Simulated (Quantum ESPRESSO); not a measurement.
## Magnetic state of CuSiO3 from several starts

A self-consistent run ends on one state, which hangs on the start. Several orders of CuSiO3 are started in Quantum ESPRESSO and their energies compared.

Method: LDA; plane waves with GBRV 1.5 LDA potentials, no spin-orbit coupling, in Quantum ESPRESSO 7.5.

### 1. Set-up

Symmetry: Pmma, No. 51, orthorhombic system. The conventional cell has a = 8.958 Å, b = 2.860 Å, c = 4.918 Å, α = 90.00°, β = 90.00°, γ = 90.00°. Nearest to Si lie 4 O at 1.64 to 1.67 Å. Cu has 4 O at 1.93 Å nearest. Nearest to O lie 1 Si at 1.64 Å and 2 Cu at 1.93 Å. O has 2 Si at 1.67 Å nearest. Farther neighbours and most contacts between anions are not listed.

The cell comes from Materials Project 2023-11-01, a database of computed structures, and need not be the stable phase.

### 2. Run 1 (ferro ++)

The signs are those of the starting moments on the seeded atoms, the atoms that are given a moment.

The input, pw.in:

```
&CONTROL
  calculation = 'scf'
  prefix = 'pwscf'
  outdir = './tmp'
  pseudo_dir = './pseudo'
  disk_io = 'nowf'
/
&SYSTEM
  ibrav = 0
  nat = 10
  ntyp = 3
  ecutwfc = 40
  ecutrho = 280
  nbnd = 56
  occupations = 'smearing'
  smearing = 'fd'
  degauss = 0.00367493
  nspin = 2
  starting_magnetization(1) = 0
  starting_magnetization(2) = 0.0526
  starting_magnetization(3) = 0
/
&ELECTRONS
  conv_thr = 2d-08
  electron_maxstep = 150
  mixing_beta = 0.3
/
ATOMIC_SPECIES
Si     28.0850 si_lda_v1.uspp.F.UPF
Cu     63.5460 cu_lda_v1.2.uspp.F.UPF
O      15.9990 o_lda_v1.2.uspp.F.UPF
CELL_PARAMETERS angstrom
   8.9581390000    0.0000000000    0.0000000000
   0.0000000000    2.8602530000    0.0000000000
   0.0000000000    0.0000000000    4.9182360000
ATOMIC_POSITIONS crystal
Si      0.7500000000    0.5000000000    0.8778590000
Si      0.2500000000    0.5000000000    0.1221410000
Cu      0.5000000000    0.0000000000    0.5000000000
Cu      0.0000000000    0.0000000000    0.5000000000
O       0.5972540000    0.5000000000    0.6956570000
O       0.4027460000    0.5000000000    0.3043430000
O       0.9027460000    0.5000000000    0.6956570000
O       0.0972540000    0.5000000000    0.3043430000
O       0.2500000000    0.0000000000    0.9452320000
O       0.7500000000    0.0000000000    0.0547680000
K_POINTS automatic
2 8 4 0 0 0
```

On the command line:

```sh
$ OMP_NUM_THREADS=1 mpirun -n 4 pw.x -nk 4 -in pw.in > pw.out
```

The program printed:

```text
Program PWSCF v.7.5 starts

     Message from routine setup:
     using ibrav=0 with symmetry is DISCOURAGED, use correct ibrav instead

     K-points division:     npool     =       4
     Subspace diagonalization in iterative solution of the eigenvalue problem:

     G-vector sticks info
     --------------------
     sticks:   dense  smooth     PW     G-vecs:    dense   smooth      PW
     Sum        2047    1161    357                67303    29045    4961

     Using Slab Decomposition

     bravais-lattice index     =            0
     lattice parameter (alat)  =      16.9284  a.u.
     unit-cell volume          =     850.4097 (a.u.)^3
     number of atoms/cell      =           10
     number of atomic types    =            3
     number of electrons       =        82.00
     number of Kohn-Sham states=           56
     kinetic-energy cutoff     =      40.0000  Ry
     charge density cutoff     =     280.0000  Ry
     scf convergence threshold =      2.0E-08
     mixing beta               =       0.3000
     number of iterations used =            8  plain     mixing
     Exchange-correlation= SLA  PZ   NOGX NOGC
                           (   1   1   0   0   0   0   0)

     celldm(1)=  16.928429  celldm(2)=   0.000000  celldm(3)=   0.000000
     celldm(4)=   0.000000  celldm(5)=   0.000000  celldm(6)=   0.000000

     crystal axes: (cart. coord. in units of alat)
               a(1) = (   1.000000   0.000000   0.000000 )
               a(2) = (   0.000000   0.319291   0.000000 )
               a(3) = (   0.000000   0.000000   0.549024 )

     reciprocal axes: (cart. coord. in units 2 pi/alat)
               b(1) = (  1.000000  0.000000  0.000000 )
               b(2) = (  0.000000  3.131939  0.000000 )
               b(3) = (  0.000000  0.000000  1.821413 )

     PseudoPot. # 1 for Si read from file:
     si_lda_v1.uspp.F.UPF
     Pseudo is Ultrasoft + core correction, Zval =  4.0
     Generated by new atomic code, or converted to UPF format
     Using radial grid of  899 points,  6 beta functions with:
                l(1) =   0
                l(2) =   0
                l(3) =   1
                l(4) =   1
                l(5) =   2
                l(6) =   2
     Q(r) pseudized with  8 coefficients,  rinner =    0.900   0.900   0.900
                                                       0.900   0.900

     PseudoPot. # 2 for Cu read from file:
     cu_lda_v1.2.uspp.F.UPF
     Pseudo is Ultrasoft + core correction, Zval = 19.0
     Generated by new atomic code, or converted to UPF format
     Using radial grid of  867 points,  6 beta functions with:
                l(1) =   0
                l(2) =   0
                l(3) =   1
                l(4) =   1
                l(5) =   2
                l(6) =   2
     Q(r) pseudized with  8 coefficients,  rinner =    1.150   1.150   1.150
                                                       1.150   1.150

     PseudoPot. # 3 for O  read from file:
     o_lda_v1.2.uspp.F.UPF
     Pseudo is Ultrasoft + core correction, Zval =  6.0
     Generated by new atomic code, or converted to UPF format
     Using radial grid of  737 points,  5 beta functions with:
                l(1) =   0
                l(2) =   0
                l(3) =   1
                l(4) =   1
                l(5) =   2
     Q(r) pseudized with  8 coefficients,  rinner =    0.900   0.900   0.900
                                                       0.900   0.900

     atomic species   valence    mass     pseudopotential
     Si                4.00    28.08500     Si( 1.00)
     Cu               19.00    63.54600     Cu( 1.00)
     O                 6.00    15.99900     O ( 1.00)

     Starting magnetic structure
     atomic species   magnetization
     Si              0.000
     Cu              0.053
     O               0.000

      8 Sym. Ops., with inversion, found ( 4 have fractional translation)

   Cartesian axes

     site n.     atom                  positions (alat units)
         1        Si     tau(   1) = (   0.7500000   0.1596455   0.4819659  )
         2        Si     tau(   2) = (   0.2500000   0.1596455   0.0670584  )
         3        Cu     tau(   3) = (   0.5000000   0.0000000   0.2745122  )
         4        Cu     tau(   4) = (   0.0000000   0.0000000   0.2745122  )
         5        O      tau(   5) = (   0.5972540   0.1596455   0.3819326  )
         6        O      tau(   6) = (   0.4027460   0.1596455   0.1670917  )
         7        O      tau(   7) = (   0.9027460   0.1596455   0.3819326  )
         8        O      tau(   8) = (   0.0972540   0.1596455   0.1670917  )
         9        O      tau(   9) = (   0.2500000   0.0000000   0.5189553  )
        10        O      tau(  10) = (   0.7500000   0.0000000   0.0300690  )

     number of k points=    30  Fermi-Dirac smearing, width (Ry)=  0.0037
                       cart. coord. in units 2pi/alat
        k(    1) = (   0.0000000   0.0000000   0.0000000), wk =   0.0156250
        k(    2) = (   0.0000000   0.0000000   0.4553533), wk =   0.0312500
        k(    3) = (   0.0000000   0.0000000  -0.9107065), wk =   0.0156250
        k(    4) = (   0.0000000   0.3914924   0.0000000), wk =   0.0312500
        k(    5) = (   0.0000000   0.3914924   0.4553533), wk =   0.0625000
        [... 25 further k-points ...]

     Dense  grid:    67303 G-vectors     FFT dimensions: (  96,  30,  50)

     Smooth grid:    29045 G-vectors     FFT dimensions: (  72,  24,  40)

     Check: negative core charge=   -0.000002
     Generating pointlists ...
     new r_m :   0.0753 (alat units)  1.2750 (a.u.) for type    1
     new r_m :   0.0889 (alat units)  1.5055 (a.u.) for type    2
     new r_m :   0.0753 (alat units)  1.2750 (a.u.) for type    3

     Initial potential from superposition of free atoms

     starting charge      79.9988, renormalised to      82.0000
     Starting wfcs are   58 randomized atomic wfcs

     Self-consistent Calculation

     iteration #  1     ecut=    40.00 Ry     beta= 0.30
     Davidson diagonalization with overlap
     ethr =  1.00E-02,  avg # of iterations =  4.9

     total energy              =   -1020.39983675 Ry
     estimated scf accuracy    <       1.21131920 Ry

     total magnetization       =     1.95 Bohr mag/cell
     absolute magnetization    =     2.05 Bohr mag/cell

     iteration #  2     ecut=    40.00 Ry     beta= 0.30
     Davidson diagonalization with overlap
     ethr =  1.48E-03,  avg # of iterations =  2.2

     total energy              =   -1020.53204215 Ry
     estimated scf accuracy    <       0.18070616 Ry

     total magnetization       =     1.42 Bohr mag/cell
     absolute magnetization    =     1.52 Bohr mag/cell

     iteration #  3     ecut=    40.00 Ry     beta= 0.30
     Davidson diagonalization with overlap
     ethr =  2.20E-04,  avg # of iterations =  4.8

     total energy              =   -1020.53904276 Ry
     estimated scf accuracy    <       0.06689212 Ry

     total magnetization       =     1.78 Bohr mag/cell
     absolute magnetization    =     1.89 Bohr mag/cell

     [... further iterations left out ...]

     iteration # 10     ecut=    40.00 Ry     beta= 0.30
     Davidson diagonalization with overlap
     ethr =  5.53E-09,  avg # of iterations =  2.7

     total energy              =   -1020.54353411 Ry
     estimated scf accuracy    <       0.00000101 Ry

     total magnetization       =     1.86 Bohr mag/cell
     absolute magnetization    =     2.01 Bohr mag/cell

     iteration # 11     ecut=    40.00 Ry     beta= 0.30
     Davidson diagonalization with overlap
     ethr =  1.23E-09,  avg # of iterations =  2.4

     total energy              =   -1020.54353418 Ry
     estimated scf accuracy    <       0.00000028 Ry

     total magnetization       =     1.86 Bohr mag/cell
     absolute magnetization    =     2.02 Bohr mag/cell

     iteration # 12     ecut=    40.00 Ry     beta= 0.30
     Davidson diagonalization with overlap
     ethr =  3.44E-10,  avg # of iterations =  2.0

     total energy              =   -1020.54353425 Ry
     estimated scf accuracy    <       0.00000003 Ry

     total magnetization       =     1.86 Bohr mag/cell
     absolute magnetization    =     2.02 Bohr mag/cell

     iteration # 13     ecut=    40.00 Ry     beta= 0.30
     Davidson diagonalization with overlap
     ethr =  3.17E-11,  avg # of iterations =  3.1

     Magnetic moment per site  (integrated on atomic sphere of radius R)
     atom   1 (R=0.075)  charge=  0.5735  magn=  0.0047
     atom   2 (R=0.075)  charge=  0.5735  magn=  0.0047
     atom   3 (R=0.089)  charge= 16.3584  magn=  0.6024
     atom   4 (R=0.089)  charge= 16.3584  magn=  0.6024
     atom   5 (R=0.075)  charge=  4.5411  magn=  0.1270
     atom   6 (R=0.075)  charge=  4.5411  magn=  0.1270
     atom   7 (R=0.075)  charge=  4.5411  magn=  0.1270
     atom   8 (R=0.075)  charge=  4.5411  magn=  0.1270
     atom   9 (R=0.075)  charge=  4.5797  magn=  0.0219
     atom  10 (R=0.075)  charge=  4.5797  magn=  0.0219

     End of self-consistent calculation

     [... lines left out ...]
     the Fermi energy is     5.8474 ev

!    total energy              =   -1020.54353426 Ry
     estimated scf accuracy    <          2.6E-09 Ry
     smearing contrib. (-TS)   =      -0.00124654 Ry
     internal energy E=F+TS    =   -1020.54228772 Ry

     The total energy is F=E-TS. E is the sum of the following terms:
     one-electron contribution =    -932.93982894 Ry
     hartree contribution      =     501.42352923 Ry
     xc contribution           =    -128.55873790 Ry
     ewald contribution        =    -460.46725011 Ry

     total magnetization       =     1.86 Bohr mag/cell
     absolute magnetization    =     2.02 Bohr mag/cell

     convergence has been achieved in  13 iterations

=------------------------------------------------------------------------------=
   JOB DONE.
=------------------------------------------------------------------------------=
```

It took 71 s on 4 MPI ranks of Arm Neoverse V2, shared host; peak memory 0.84 GiB; 4.7 min of CPU time.

Spin moment in the atom's sphere by atom:

| atom | spin moment in the atom's sphere (μB) |
| --- | --- |
| Si1 | 0.005 |
| Si2 | 0.005 |
| Cu3 | 0.602 |
| Cu4 | 0.602 |
| O5 | 0.127 |
| O6 | 0.127 |
| O7 | 0.127 |
| O8 | 0.127 |
| O9 | 0.022 |
| O10 | 0.022 |

This step gave:

| Item | Value |
| --- | --- |
| smearing term TS | 0.01696 eV |
| magnetization | 1.864 μB |
| absolute magnetization | 2.016 μB |
| final state | ferromagnetic |

[end of part 1 of 2]

[Logs and program files are shortened in this print: banners, set-up blocks, solver, clock and traceback lines can be left out without a mark of their own.]

[Logs are printed without paths, hosts, clocks, repeated set-up lines and the standing remarks that a program may print on its own settings, such as how far it seeks lower states.]

[Hosts, paths, dates, database ids (printed as entryN), source tags and the programs' standing remarks are cut or masked in the printed files.]

[Where a cell is said to come from a database of computed structures, the database is the Materials Project.]
